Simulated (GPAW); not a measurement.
Entries from a set of simulations; values are calculated unless marked as measured.

```
! title: STM contrast on 1T-PbI2 monolayer
! method: GPAW, PAW setups; slab in vacuum (and 1 further level or step)
! program: GPAW 26.7.0
! settings of one run: mode pw, cutoff 400 eV, PBE, k mesh (9, 9), fermi-dirac smearing, smearing width 0.05 eV, nbands 200, dipole on, probe 4.8 Å, height 4 Å, vac 7 Å, STM (-2, -1, 1.5) V
! cost: 3 runs, 20 min in all on 1 thread of Arm Neoverse V1, shared host (the runs of this entry)
! notes: The images are of Tersoff-Hamann type: an s-wave tip, no tip-sample forces, heights closer than in a microscope. The layer’s cell and atoms come from the relaxation; spin-orbit coupling and temperature are left out.
! work function, both faces (Fermi level placed in the gap by the smearing): 4.92 eV
! ionisation energy from the upper face (highest filled level on the mesh): 6.46 eV
! electron affinity from the upper face (lowest empty Kohn-Sham level on the mesh): 3.96 eV
! dipole along the normal: -1.9e-4 e Å
! corrugation at -2 V: 0.509 Å
! corrugation at 1.5 V: 0.0605 Å
CELL_PARAMETERS angstrom
4.66639 0.00000 0.00000
-2.33320 4.04122 0.00000
0.00000 0.00000 17.71880
ATOMIC_POSITIONS crystal
I 0.66667 0.33333 0.39506
Pb 0.00000 0.00000 0.50000
I 0.33333 0.66667 0.60494
```

[Logs are printed without paths, hosts, clocks, repeated set-up lines and the standing remarks that a program may print on its own settings, such as how far it seeks lower states.]

[Hosts, paths, dates, database ids (printed as entryN), source tags and the programs' standing remarks are cut or masked in the printed files.]
